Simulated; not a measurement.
# Calculated records

### Mn in Ru(0001), 2x2: scattering by a point defect

The cell holds 64 atoms: 63 Ru and 1 Mn. Cell: a = 5.412 Å, b = 5.412 Å, c = 34.255 Å, α = 90.0°, β = 90.0°, γ = 120.0°. It derives from Ru. Regions: lead, 40 atoms (40 Ru); scattering region, 24 atoms (23 Ru and 1 Mn). The structure is stacked along c, and the current runs across the ab planes.

| Quantity | Value |
| --- | --- |
| method | plane-wave DFT, PBE, PAW files, collinear spin; ballistic transport by layer matching (Landauer), zero bias; PAW set soft_1 (and 1 further level or step) |
| program | unnamed code |
| settings of one run | cutoff 420 eV, 5×5×1 k-mesh, Fermi-Dirac occupations, smearing width 0.1 eV, face Ru(0001), defect Mn, site substitutional, lateral cell 2x2, PAW set soft 1, starting moments on Mn, summing to 3.5 μB |
| cost | 1 run, 13 min in all on 4 threads of Intel Xeon Platinum 8488C (Sapphire Rapids), shared host (the runs of this entry) |
| notes | The run is spin-polarised, with a total moment of 1.14 μB a cell (absolute 3.54). One magnetic start was tried, and the two spins conduct in parallel without mixing. |
| share of channels that pass, rigid | 0.829 |
| area resistance, rigid | 0.0953 fΩ m² |
| resistivity per at.% from the area resistance, times 3/4, rigid | 1.34 µΩ cm |

The plane of defects adds 0.095 fΩ m². Scaled to one atomic per cent that is 1.8 µΩ cm as it stands and 1.3 with the factor 3/4 for isotropic scattering on a spherical Fermi surface; with the reflection in place of the resistance taken as linear in the density it would be 1.1. These are rough estimates of the dilute value, not bounds. One Mn in each 2x2 cell reflects 17 % of the lead's channels.

[Hosts, paths, dates, database ids (printed as entryN), source tags and the programs' standing remarks are cut or masked in the printed files.]
